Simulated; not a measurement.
## Pt(110) / 1 layer Rh(110) / Pt(110): resistance against film thickness

Wanted: interface resistance and thickness dependence for Pt(110) / 1 layer Rh(110) / Pt(110).

Program: an electronic-structure code. Level of theory: plane-wave DFT, LDA, PAW files; ballistic transport by layer matching (Landauer), zero bias; PAW set soft_1. Results are calculated unless marked as measured.

**1. Set-up**

The cell holds 14 atoms: 13 Pt and 1 Rh. Cell: a = 2.773 Å, b = 3.922 Å, c = 19.290 Å, α = 90.0°, β = 90.0°, γ = 90.0°. It derives from Pt and Rh. Regions: lead, 13 atoms (13 Pt); films, 1 atom (1 Rh). The structure is stacked along c, and the current runs across the ab planes.

As a file:

```cif
data_structure
_symmetry_space_group_name_H-M 'P 1'
_symmetry_Int_Tables_number 1
_cell_length_a 2.7731
_cell_length_b 3.9218
_cell_length_c 19.2898
_cell_angle_alpha 90.000
_cell_angle_beta 90.000
_cell_angle_gamma 90.000
_cell_volume 209.79
loop_
_atom_site_label
_atom_site_type_symbol
_atom_site_fract_x
_atom_site_fract_y
_atom_site_fract_z
_atom_site_occupancy
Pt1 Pt 0.00000 0.00000 0.03594 1
Pt2 Pt 0.50000 0.50000 0.10782 1
Pt3 Pt 0.00000 0.00000 0.17970 1
Pt4 Pt 0.50000 0.50000 0.25158 1
Pt5 Pt 0.00000 0.00000 0.32346 1
Pt6 Pt 0.50000 0.50000 0.39534 1
Rh7 Rh 0.00000 0.00000 0.46406 1
Pt8 Pt 0.50000 0.50000 0.53277 1
Pt9 Pt 0.00000 0.00000 0.60466 1
Pt10 Pt 0.50000 0.50000 0.67654 1
Pt11 Pt 0.00000 0.00000 0.74842 1
Pt12 Pt 0.50000 0.50000 0.82030 1
Pt13 Pt 0.00000 0.00000 0.89218 1
Pt14 Pt 0.50000 0.50000 0.96406 1
```

**2. With 1 layer**

The film is laid into the lead at the lead's in-plane lattice, and the cell closes on the lead's own image. The mesh across the current, 26×18, is finer than the density's, because channels open and close sharply across the zone. Energies from -1 to 1 eV in steps of 0.036 eV cover the slope of the Fermi function at 300 K, so the program can form a conductance.

input.yaml reads:

```yaml
crystal:
  lattice:
    - [2.7731313745, 0.0, 0.0]
    - [0.0, 3.9218, 0.0]
    - [0.0, 0.0, 19.2897914044]
  atoms:
    - { symbol: Pt, position: [0.0, 0.0, 0.0359404013] }
    - { symbol: Pt, position: [0.5, 0.5, 0.1078212038] }
    - { symbol: Pt, position: [0.0, 0.0, 0.1797020064] }
    - { symbol: Pt, position: [0.5, 0.5, 0.2515828089] }
    - { symbol: Pt, position: [0.0, 0.0, 0.3234636115] }
    - { symbol: Pt, position: [0.5, 0.5, 0.395344414] }
    - { symbol: Rh, position: [0.0, 0.0, 0.4640595987] }
    - { symbol: Pt, position: [0.5, 0.5, 0.5327747834] }
    - { symbol: Pt, position: [0.0, 0.0, 0.604655586] }
    - { symbol: Pt, position: [0.5, 0.5, 0.6765363885] }
    - { symbol: Pt, position: [0.0, 0.0, 0.7484171911] }
    - { symbol: Pt, position: [0.5, 0.5, 0.8202979936] }
    - { symbol: Pt, position: [0.0, 0.0, 0.8921787962] }
    - { symbol: Pt, position: [0.5, 0.5, 0.9640595987] }
kpoints:
  mp_grid: { grid: [13, 10, 2] }
hamiltonian:
  xc: lda
  pseudopotentials: { kind: paw, paw: { folder: soft_1 }, xc_functional: pbe }
scf:
  occupations: { method: fermi_dirac, width: 0.1 }
output:
  transmission: { leads: [[0, 1]], kmesh: [26, 18], e_range: [-1.0, 1.0], de: 0.036 }
  write_potential: true
  write_density: true
  volumetric_format: npy
  elf: true
```

Run with:

```console
> dft run input.yaml --threads 4 --pin off --max-ram 8192MiB --backend cpu --events-out ev --progress --plain --runs-dir out
```

Numbers of over 12 decimals in the logs are rounded to 6 here.

Log:

```text
Engine: dft, x86_64-unknown-linux-gnu
Pseudopotentials: kind: paw
Pseudopotential: Pt, paw, valence charge 18, recommended cutoff 420 eV (normal), soft_1/Pt.paw
Pseudopotential: Rh, paw, valence charge 17, recommended cutoff 420 eV (normal), soft_1/Rh.paw
Functional definition: SPW92
  exchange = slater_x
  correlation = pw_c
Crystal: 14 atoms, lattice volume = 209.789 Å³
Basis set: ecut = 420 eV, 4085 PW (Γ)
Bands: 151, of which v1, the nominal top of the filled ones, is band 126 counted from 1 (125 counted from 0)
Symmetry: 8 space group operations
Space group: Pmmm (ITA 47), of the structure as read, at distance tolerance 5.9e-5 Å
k-points: 84 of 260
Non-local potential: Pt, projectors of the file, l = 0: 3, l = 1: 2, l = 2: 2, l = 3: 1
Non-local potential: Rh, projectors of the file, l = 0: 3, l = 1: 2, l = 2: 2, l = 3: 1
PAW form: soft (Blöchl's): semilocal exchange-correlation on the pseudo side does not see the compensation charge
PAW frozen core: Pt, regenerated for the run's functional, and the local potential with it (the file was generated under x = pbe(κ = 0.804, μ = 0.219515), c = pbe(β = 0.066725))
PAW frozen core: Rh, regenerated for the run's functional, and the local potential with it (the file was generated under x = pbe(κ = 0.804, μ = 0.219515), c = pbe(β = 0.066725))
PAW one-centre angular grid: Pt, 590 points (default); XC on 64 Gauss nodes
PAW one-centre angular grid: Rh, 590 points (default); XC on 64 Gauss nodes
Initial density: superposition of atomic densities (chi_scale 0.1, normalization cell)
Initial wavefunctions: pseudopotential atomic-orbital guess
Functional: x = slater, c = lda
SCF iter   1: F=—  HF=-165487.131620 eV  |F-HF|=—  |Δ(HF+E_count)|=         —  Δρ=9.91e-2  dr2=4.77e1  ethr=3.10e-3  ⟨swp⟩=4.9  Hψ=38027  notcnv=0  defer=409
preconditioner: auto → Kerker (q_TF=auto, 2.811 Å⁻¹)  [metal: Δε(μ)=0.001 eV  Ē_g=8.567 eV  σ=0.100 eV  W_gap=0.00  n_scr=80 (ndim 8)  ℏωp=30.2 eV  f_vac=0.000  D(μ)=22.98/eV (n_scr^D=296)]
SCF iter   2: F=—  HF=-165482.240701 eV  |F-HF|=—  |Δ(HF+E_count)|=    4.89e0  Δρ=5.06e-2  dr2=1.49e1  ethr=3.10e-3  ⟨swp⟩=2.0  Hψ=20766  notcnv=0  defer=802
SCF iter   3: F=—  HF=-165480.631639 eV  |F-HF|=—  |Δ(HF+E_count)|=    1.61e0  Δρ=6.83e-3  dr2=1.82e-1  ethr=3.10e-3  ⟨swp⟩=2.1  Hψ=18638  notcnv=0  defer=802
SCF iter   4: F=—  HF=-165480.617838 eV  |F-HF|=—  |Δ(HF+E_count)|=   1.38e-2  Δρ=2.08e-3  dr2=1.68e-1  ethr=7.26e-5  ⟨swp⟩=1.0  Hψ=14617  notcnv=0  defer=802
SCF iter   5: F=—  HF=-165480.616343 eV  |F-HF|=—  |Δ(HF+E_count)|=   1.50e-3  Δρ=9.83e-4  dr2=4.31e-2  ethr=6.68e-5  ⟨swp⟩=1.0  Hψ=11838  notcnv=0  defer=802
SCF iter   6: F=—  HF=-165480.615900 eV  |F-HF|=—  |Δ(HF+E_count)|=   4.42e-4  Δρ=1.94e-4  dr2=1.44e-3  ethr=1.72e-5  ⟨swp⟩=1.0  Hψ=11838  notcnv=0  defer=802
SCF iter   7: F=—  HF=-165480.615884 eV  |F-HF|=—  |Δ(HF+E_count)|=   1.57e-5  Δρ=4.19e-5  dr2=3.85e-5  ethr=5.73e-7  ⟨swp⟩=1.0  Hψ=11838  notcnv=0  defer=802
SCF iter   8: F=—  HF=-165480.616059 eV  |F-HF|=—  |Δ(HF+E_count)|=   1.74e-4  Δρ=1.66e-5  dr2=6.13e-6  ethr=1.53e-8  ⟨swp⟩=1.0  Hψ=11841  notcnv=0  defer=802
SCF iter   9: F=-165480.616059 eV  HF=-165480.616059 eV  |F-HF|=5.39e-8  |Δ(HF+E_count)|=   6.30e-8  Δρ=3.74e-6  dr2=6.38e-8  ethr=3.98e-11  ⟨swp⟩=8.7  Hψ=38645  notcnv=0
SCF 1 converged in 9 iterations: F = -165480.616059 eV  dr2 = 6.38e-8
  greatest PAW one-centre occupation: 1.000 electrons in one spin orbital (limit 2), on the Pt atom at site 7 (counted from 0), in its partial waves of l = 0
transmission: 574 of 5740 steps passed
transmission: 1148 of 5740 steps passed
[...]
transmission: 5740 of 5740 steps passed
SCF converged after 9 iterations
Free energy (F): -165480.616059 eV
Harris-Foulkes:  -165480.616059 eV  (|F-HF|=5.39e-8)
Internal energy: -165479.842134 eV  (E = F + TS)
E sigma→0 (E₀):  -165480.229096 eV
Entropy (-TS):   -0.773925 eV (-55.280 meV/atom)
Fermi energy:    22.988884 eV
--- Per-component energies (eV) ---
  E_band       = -1852.698659
  E_kinetic    = 8300.323998
  E_local      = -20085.870773  (includes V_loc(G=0)·N_el)
  E_nonlocal   = 3047.551203
  E_hartree    = 7583.148339
  E_xc         = -3206.118219
  E_vxc        = -3780.042162  (∫ρ·V_xc dr)
  E_paw        = -123168.719074  (= ΣΔE_a)
  E_vpaw       = -4500.985740  (= ΣTr[D̂ρ^β])
  E_aug_tail   = 0.014841  (compensation charges beyond the density's cutoff)
  E_ewald      = -37956.825735
  E_core_change = 6.653287  (= ΣΔE_core)
  E_smearing   = -0.773925  (= −TS)
  E_closure    = 0.000000  (closes the sum)
  Σ components = -165480.616059   (vs F -165480.616059, Δ=0.00e0)
--- Band table (eV; the first three rows and the last of 84) ---
  k-point 0: bands = [... 122 lower, 22.4397, 22.5493, 22.5970, 22.6992, 23.0598, 23.2413, 23.3225, 23.5024, ... 21 higher]
  k-point 1: bands = [... 122 lower, 22.6514, 22.6825, 22.8410, 22.8531, 22.8909, 22.9501, 22.9630, 23.0550, ... 21 higher]
  k-point 2: bands = [... 122 lower, 22.2757, 22.3572, 22.7680, 22.8372, 23.0130, 23.2773, 23.2829, 23.3265, ... 21 higher]
  k-point 83: bands = [... 122 lower, 22.9357, 23.1222, 23.4353, 23.5330, 24.0294, 24.0468, 24.0485, 24.0817, ... 21 higher]
--- Transmission ---
  basis      : 93 plane waves across, 41 finite elements along
  points     : 140, standing for a mesh of 26 x 18
  filling    : by the input's occupations and mesh, since the crystals that have channels conduct as metals do. If one of these is a semiconductor, that mesh has misplaced its level
  energies   : 56 from -1.000000 to 0.980000 eV about the Fermi level, 0.036000 eV apart; the leads are filled to 0.000000 eV, and channels, transmission and decay are at 0.008000 eV
  crystal 0  : Pt2, at the sites [0, 1], period 2.7731 Å, over 18.03 Å; its Hamiltonian steps by up to 5.0 meV
    offset         : up to 0.0000 Å between an atom of the period and one for which it stands
    filled         : 4.2 meV over the level at which it is neutral
    channels       : 3.034188e0 a spin
    conductance    : 2.1430e15 S/m² at 300 K; may be off by some 0.0 % by where its bands' edges are placed, 4.0 % from the k-mesh, 0.5 % from the distance to neutral
    slowest decay  : 0.0259 /Å at (0.3462, 0.5000)
  junction   : crystal 0 to crystal 0, -0.00 to 16.52 Å
    transmission   : 2.417777e0 a spin
    conductance    : 1.7241e15 S/m² at 300 K (1.7633e15 on every other point, 1.7160e15 on every other energy)
    error estimate : 0.5 % from the energy spacing and 2.1 % from band edges of the leads and from resonances (wavevectors taken as independent; lower de), 3.7 % from the k-mesh, 11.3 % from the steps of its leads' Hamiltonians or their offsets (lay more layers), 0.6 % from the distance to neutral
    resistance     : 1.1356e-4 Ω µm² beyond half of each lead's own
```

It took 4.3 min on 4 threads of AMD EPYC 9B45 (Zen 5), shared host; peak memory 2.1 GiB.

Numbers from this step:

| Item | Value |
| --- | --- |
| free energy | -165480.6161 eV |
| energy at zero smearing | -165480.2291 eV |
| Fermi energy | 22.99 eV |
| cell area | 10.88 Å² |
| step of the lead's potential | 5 meV |
| ballistic conductance of the lead | 2.14e15 S/m² |
| estimated errors of the lead's conductance | 0, 4, 0.5 % (band edges, k-mesh, distance from neutral) |
| lead conductance per cell | 3.008 G₀ |
| conductance of the junction | 1.72e15 S/m² |
| junction conductance per cell | 2.420 G₀ |
| estimated errors of the junction's conductance | 0.5, 2.1, 3.7, 11.3, 0.6 % (energy step, band edges, k-mesh, leads' steps, distance from neutral) |
| area resistance that the stack adds (contact term taken off, spin by spin) | 0.1136 fΩ m² |

Per spin. Transmission, zone mean against energy, zero at the Fermi level:

```tsv
energy (eV)	transmission, zone mean
-1.000	2.33
-0.892	2.38
-0.820	2.39
-0.712	2.41
-0.640	2.48
-0.532	2.53
-0.424	2.63
-0.352	2.70
-0.244	2.81
-0.208	2.82
-0.136	2.74
-0.064	2.60
0.008	2.42
0.044	2.26
0.116	1.92
0.224	1.64
0.332	1.50
0.404	1.45
0.512	1.11
0.620	1.15
0.692	1.16
0.800	1.20
0.872	1.21
0.980	1.23
```

Per spin. Open channels, zone mean, lead against energy, zero at the Fermi level:

energy (eV), open channels, zone mean, lead and a bar from the least value:
```
   -1.000       2.72 ######################
   -0.892       2.76 ######################
   -0.820       2.79 ######################
   -0.712       2.76 ######################
   -0.640       2.88 ########################
   -0.532       2.94 ########################
   -0.424       3.07 ##########################
   -0.352       3.13 ###########################
   -0.244       3.32 ##############################
   -0.136       3.34 ##############################
   -0.064       3.22 ############################
    0.008       3.03 ##########################
    0.044       2.85 #######################
    0.116       2.28 ################
    0.224       1.91 ##########
    0.332       1.64 #######
    0.404       1.63 #######
    0.512       1.15 
    0.620       1.19 
    0.692       1.19 #
    0.800       1.22 #
    0.872       1.23 #
    0.980       1.25 #
```

Transmission over k1 and k2. At 0.0080 eV from the Fermi level.

Values, 12 rows by 16 columns, each cell a mean:
```
3.18 2.91 2.47 1.34 1.51 2.02 2.66 2.57 2.58 2.71 2.47 1.77 1.39 1.56 2.95 2.63
3.94 2.47 2.63 2.12 2.60 2.59 2.32 2.37 2.90 2.27 2.44 2.63 2.50 2.12 2.61 2.95
1.88 2.06 2.51 3.04 3.26 2.74 1.62 2.30 3.25 1.70 1.97 3.10 3.24 2.79 2.37 1.92
1.94 2.65 2.62 2.67 2.82 1.98 1.94 2.10 2.76 2.05 1.81 2.40 2.83 2.60 2.70 2.31
2.42 2.24 2.99 2.71 2.21 1.91 1.89 2.06 2.64 1.95 1.90 1.95 2.44 2.79 2.82 2.30
3.90 3.20 3.00 2.74 2.60 1.94 1.90 2.40 2.95 2.07 1.92 2.15 2.69 2.77 3.12 3.37
2.87 2.39 3.01 2.69 2.35 1.92 1.89 2.22 2.72 2.01 1.90 2.03 2.52 2.77 2.85 2.66
1.96 2.54 2.75 2.66 2.46 1.95 1.95 1.96 2.57 1.95 1.94 2.10 2.58 2.70 2.75 2.24
1.90 2.25 2.54 2.89 3.19 2.37 1.73 2.32 3.18 1.94 1.72 2.94 3.17 2.64 2.51 2.04
3.28 2.15 2.63 2.55 3.15 2.90 1.81 2.37 3.13 1.87 2.15 3.18 3.00 2.47 2.40 2.63
3.52 2.86 2.47 1.63 1.59 2.10 2.84 2.43 2.59 2.67 2.77 1.68 1.60 1.72 2.91 2.70
2.90 2.52 1.23 1.58 1.81 1.97 2.13 2.60 2.58 2.48 1.98 1.95 1.72 1.17 1.88 2.74
```
Columns: k1 (b1) from -0.5 to 0.462; rows upwards: k2 (b2) from -0.5 to 0.444.

Open channels over k1 and k2. At 0.0080 eV from the Fermi level.

Ten even steps from '0' (0.00) to '9' (6.00):
```
95663113336666666333113665
96663333566666666653333666
99366366665366635666636639
33356666663166613666666533
33655666633656563366665563
33665566333335333336655663
33365553333335333333555633
66365555333356533335555636
96665555333356533335555666
66365555333356533335555636
33365553333335333333555633
33665566333335333336655663
33655666633656563366665563
33356666663166613666666533
99366366665366635666636639
96663333566666666653333666
95663113336666666333113665
66630333333666663333330366
```
Columns: k1 (b1) from -0.5 to 0.462; rows upwards: k2 (b2) from -0.5 to 0.444.

Valence density in the ca plane at fractional y = 0.000, with atoms of Pt and Rh within 0.2 Å of it. It is the smooth field of the valence electrons, not physical close to the nuclei.

Ten even steps from '0' (0 e/Å³) to '9' (13 e/Å³), each cell a mean:
```
57520002674100036630001585100036630001575200
23200001232000013310000232000013310000232100
00000000000000000000000000000000000000000000
00000000000000000000000000000000000000000000
00000000000000000000000000000000000000000000
11100000111000001100000111000001100000121000
35410001453000025520001464100025520001354100
68620003685100147741002796200147740001586200
```
Columns run along c (16.0 Å, from fractional 0.01 to 0.84 of the cell), rows up along a (2.8 Å). Atoms in or near the plane, at fractional coordinates: Pt at (0.04, 0.00), Pt at (0.18, 0.00), Pt at (0.32, 0.00), Rh at (0.46, 0.00), Pt at (0.60, 0.00), Pt at (0.75, 0.00).

Electrostatic potential energy in the ca plane at fractional y = 0.000, with atoms of Pt and Rh within 0.2 Å of it. With pseudopotentials it is smooth inside the atoms' cores, unlike the true potential.

Ten even steps from '0' (-53 eV) to '9' (26 eV), each cell a mean:
```
10148983001599720027984101589720027985100489
42369996324899853358997434799853358997423699
87799999778999987789999878999987789999877999
99999999999999999999999999999999999999999999
98899999889999998899999989999998899999988999
64579997546899974479998656899974479998645799
21158984112699731137995212699731137996211589
00038973000589610026984000489610026984000379
```
Columns run along c (16.0 Å, from fractional 0.01 to 0.84 of the cell; values clipped at the 3rd and 97th percentile), rows up along a (2.8 Å). Atoms in or near the plane, at fractional coordinates: Pt at (0.04, 0.00), Pt at (0.18, 0.00), Pt at (0.32, 0.00), Rh at (0.46, 0.00), Pt at (0.60, 0.00), Pt at (0.75, 0.00).

ELF in the ca plane at fractional y = 0.000, with atoms of Pt and Rh within 0.2 Å of it. It is the smooth field of the valence electrons, not physical close to the nuclei.

Ten even steps from '0' (0.12) to '9' (0.75), each cell a mean:
```
77763236777522367764215898512467763225777632
66642124666311256652113676311356652113666421
33321012333100123321001232100123321001333210
22210001222100012210001111100012210001222100
22210001222100122221001121100122221001222100
55531113554211245542112454211245542112455311
77752125777422367763215888412367763224777521
77763236777522467764226999522467764225777632
```
Columns run along c (16.0 Å, from fractional 0.01 to 0.84 of the cell), rows up along a (2.8 Å). Atoms in or near the plane, at fractional coordinates: Pt at (0.04, 0.00), Pt at (0.18, 0.00), Pt at (0.32, 0.00), Rh at (0.46, 0.00), Pt at (0.60, 0.00), Pt at (0.75, 0.00).

The lead's potential steps by 5 meV from period to period, small in itself. The program estimates the junction's conductance to 3.7 % from the k-mesh, 0.6 % from the leads' distance from neutral and 11 % from their steps.

By hand: 1/G − 1/G_lead = 1/1.724 − 1/2.143 = 0.113 fΩ m² with G in 10¹⁵ S/m².

**3. With 3 layers, film layers 3**

The stack now holds 3 film layers; the k-mesh follows the cell, and the energies span -0.27 to 0.27 eV.

System of this step: Pt(110) / 3 layers Rh(110) / Pt(110). The cell holds 16 atoms: 13 Pt and 3 Rh. Cell: a = 2.773 Å, b = 3.922 Å, c = 21.819 Å, α = 90.0°, β = 90.0°, γ = 90.0°. It derives from Pt and Rh. Regions: lead, 13 atoms (13 Pt); films, 3 atoms (3 Rh). The structure is stacked along c, and the current runs across the ab planes.

input.yaml reads:

```yaml
crystal:
  lattice:
    - [2.7731313745, 0.0, 0.0]
    - [0.0, 3.9218, 0.0]
    - [0.0, 0.0, 21.8186663453]
  atoms:
    - { symbol: Pt, position: [0.0, 0.0, 0.031774758] }
    - { symbol: Pt, position: [0.5, 0.5, 0.0953242741] }
    - { symbol: Pt, position: [0.0, 0.0, 0.1588737901] }
    - { symbol: Pt, position: [0.5, 0.5, 0.2224233062] }
    - { symbol: Pt, position: [0.0, 0.0, 0.2859728223] }
    - { symbol: Pt, position: [0.5, 0.5, 0.3495223383] }
    - { symbol: Rh, position: [0.0, 0.0, 0.4102731449] }
    - { symbol: Rh, position: [0.5, 0.5, 0.468225242] }
    - { symbol: Rh, position: [0.0, 0.0, 0.5261773391] }
    - { symbol: Pt, position: [0.5, 0.5, 0.5869281456] }
    - { symbol: Pt, position: [0.0, 0.0, 0.6504776617] }
    - { symbol: Pt, position: [0.5, 0.5, 0.7140271777] }
    - { symbol: Pt, position: [0.0, 0.0, 0.7775766938] }
    - { symbol: Pt, position: [0.5, 0.5, 0.8411262099] }
    - { symbol: Pt, position: [0.0, 0.0, 0.9046757259] }
    - { symbol: Pt, position: [0.5, 0.5, 0.968225242] }
kpoints:
  mp_grid: { grid: [13, 10, 2] }
hamiltonian:
  xc: lda
  pseudopotentials: { kind: paw, paw: { folder: soft_1 }, xc_functional: pbe }
scf:
  occupations: { method: fermi_dirac, width: 0.1 }
output:
  transmission:
    leads: [[0, 1]]
    kmesh: [26, 18]
    e_range: [-0.27, 0.27]
    de: 0.036
  write_potential: true
  write_density: true
  volumetric_format: npy
```

Log:

```text
[...]
Crystal: 16 atoms, lattice volume = 237.293 Å³
Basis set: ecut = 420 eV, 4633 PW (Γ)
Bands: 171, of which v1, the nominal top of the filled ones, is band 143 counted from 1 (142 counted from 0)
Symmetry: 8 space group operations
[...]
k-points: 84 of 260
[...]
--- Transmission ---
  basis      : 93 plane waves across, 42 finite elements along
  points     : 140, standing for a mesh of 26 x 18
[...]
filled         : 2.9 meV over the level at which it is neutral
    channels       : 3.017094e0 a spin
[...]
slowest decay  : 0.0258 /Å at (0.3462, 0.5000)
  junction   : crystal 0 to crystal 0, 0.00 to 19.05 Å
    transmission   : 1.884566e0 a spin
[...]
resistance     : 2.5678e-4 Ω µm² beyond half of each lead's own
[key lines of the parts left out:]
SCF converged after 10 iterations
Free energy (F): -178037.903546 eV
Fermi energy:    22.890319 eV
```

Run time: 2.7 min. Hardware: 4 threads; peak memory 2.6 GiB.

This step gave:

```
free energy                                                                : -178037.9035 eV
energy at zero smearing                                                    : -178037.4751 eV
Fermi energy                                                               : 22.89 eV
step of the lead's potential                                               : 5.1 meV
ballistic conductance of the lead                                          : 2.15e15 S/m²
estimated errors of the lead's conductance                                 : 0, 4, 0.3 % (band edges, k-mesh, distance from neutral)
lead conductance per cell                                                  : 3.015 G₀
conductance of the junction                                                : 1.39e15 S/m²
junction conductance per cell                                              : 1.944 G₀
estimated errors of the junction's conductance                             : 0.1, 0.4, 3.7, 3.1, 0.4 % (energy step, band edges, k-mesh, leads' steps, distance from neutral)
area resistance that the stack adds (contact term taken off, spin by spin) : 0.2568 fΩ m²
```

Per spin. The transmission, zone mean by energy, zero at the Fermi level:

```tsv
energy (eV)	transmission, zone mean
-0.270	2.27
-0.234	2.30
-0.198	2.31
-0.162	2.31
-0.126	2.25
-0.090	2.19
-0.054	2.10
-0.018	2.01
0.018	1.88
0.054	1.80
0.090	1.67
0.126	1.58
0.162	1.51
0.198	1.47
0.234	1.43
0.270	1.29
```

The conductance of the junction is 1.4e15 S/m², 20 % under the 1.7e15 S/m² of the last finished run.

(Part 1 of 2 ends here.)

[Logs are printed without paths, hosts, clocks, repeated set-up lines and the standing remarks that a program may print on its own settings, such as how far it seeks lower states.]

[Hosts, paths, dates, database ids (printed as entryN), source tags and the programs' standing remarks are cut or masked in the printed files.]
